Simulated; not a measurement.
```
A hypothetical structure for Mg2MnCdN
1.0
     4.16571    0.00000    0.00000
     0.00000    4.16571    0.00000
     0.00000    0.00000    4.92425
Cd Mn Mg N
1 1 2 1
Direct
  0.50000 0.50000 0.00000
  0.00000 0.00000 0.00000
  0.00000 0.50000 0.50000
  0.50000 0.00000 0.50000
  0.50000 0.50000 0.50000
# method: DFT, PBE, plane-wave PAW, files of the set soft_1, scalar-relativistic, ferromagnetic start, cell and ions relaxed at zero pressure; PAW set soft_1 (and 1 further level or step)
# program: unnamed code
# settings of one run: cutoff 420 eV, 6×6×6 k-mesh, Fermi-Dirac occupations, smearing width 0.05 eV, collinear spin, PAW set soft 1, starting moments 0 4 0 0 0 μB
# cost: 2 runs, 44 s in all on 4 threads of Arm Neoverse V2, shared host (the runs of this entry)
# notes: The run is spin-polarised, with a total moment of 4.08 μB a cell (absolute 4.57). Bands cross the Fermi level, so it is a metal or semimetal at this level.
# space group, relaxed: P4/mmm
# conventional cell: a = 4.166, b = 4.166, c = 4.924 Å; α = 90.0°, β = 90.0°, γ = 90.0°
# volume per atom: 17.09 Å³ (guess 19.58)
# total moment: 4.08 μB in the cell of 5 atoms
```

[Logs are printed without paths, hosts, clocks, repeated set-up lines and the standing remarks that a program may print on its own settings, such as how far it seeks lower states.]

[Hosts, paths, dates, database ids (printed as entryN), source tags and the programs' standing remarks are cut or masked in the printed files.]
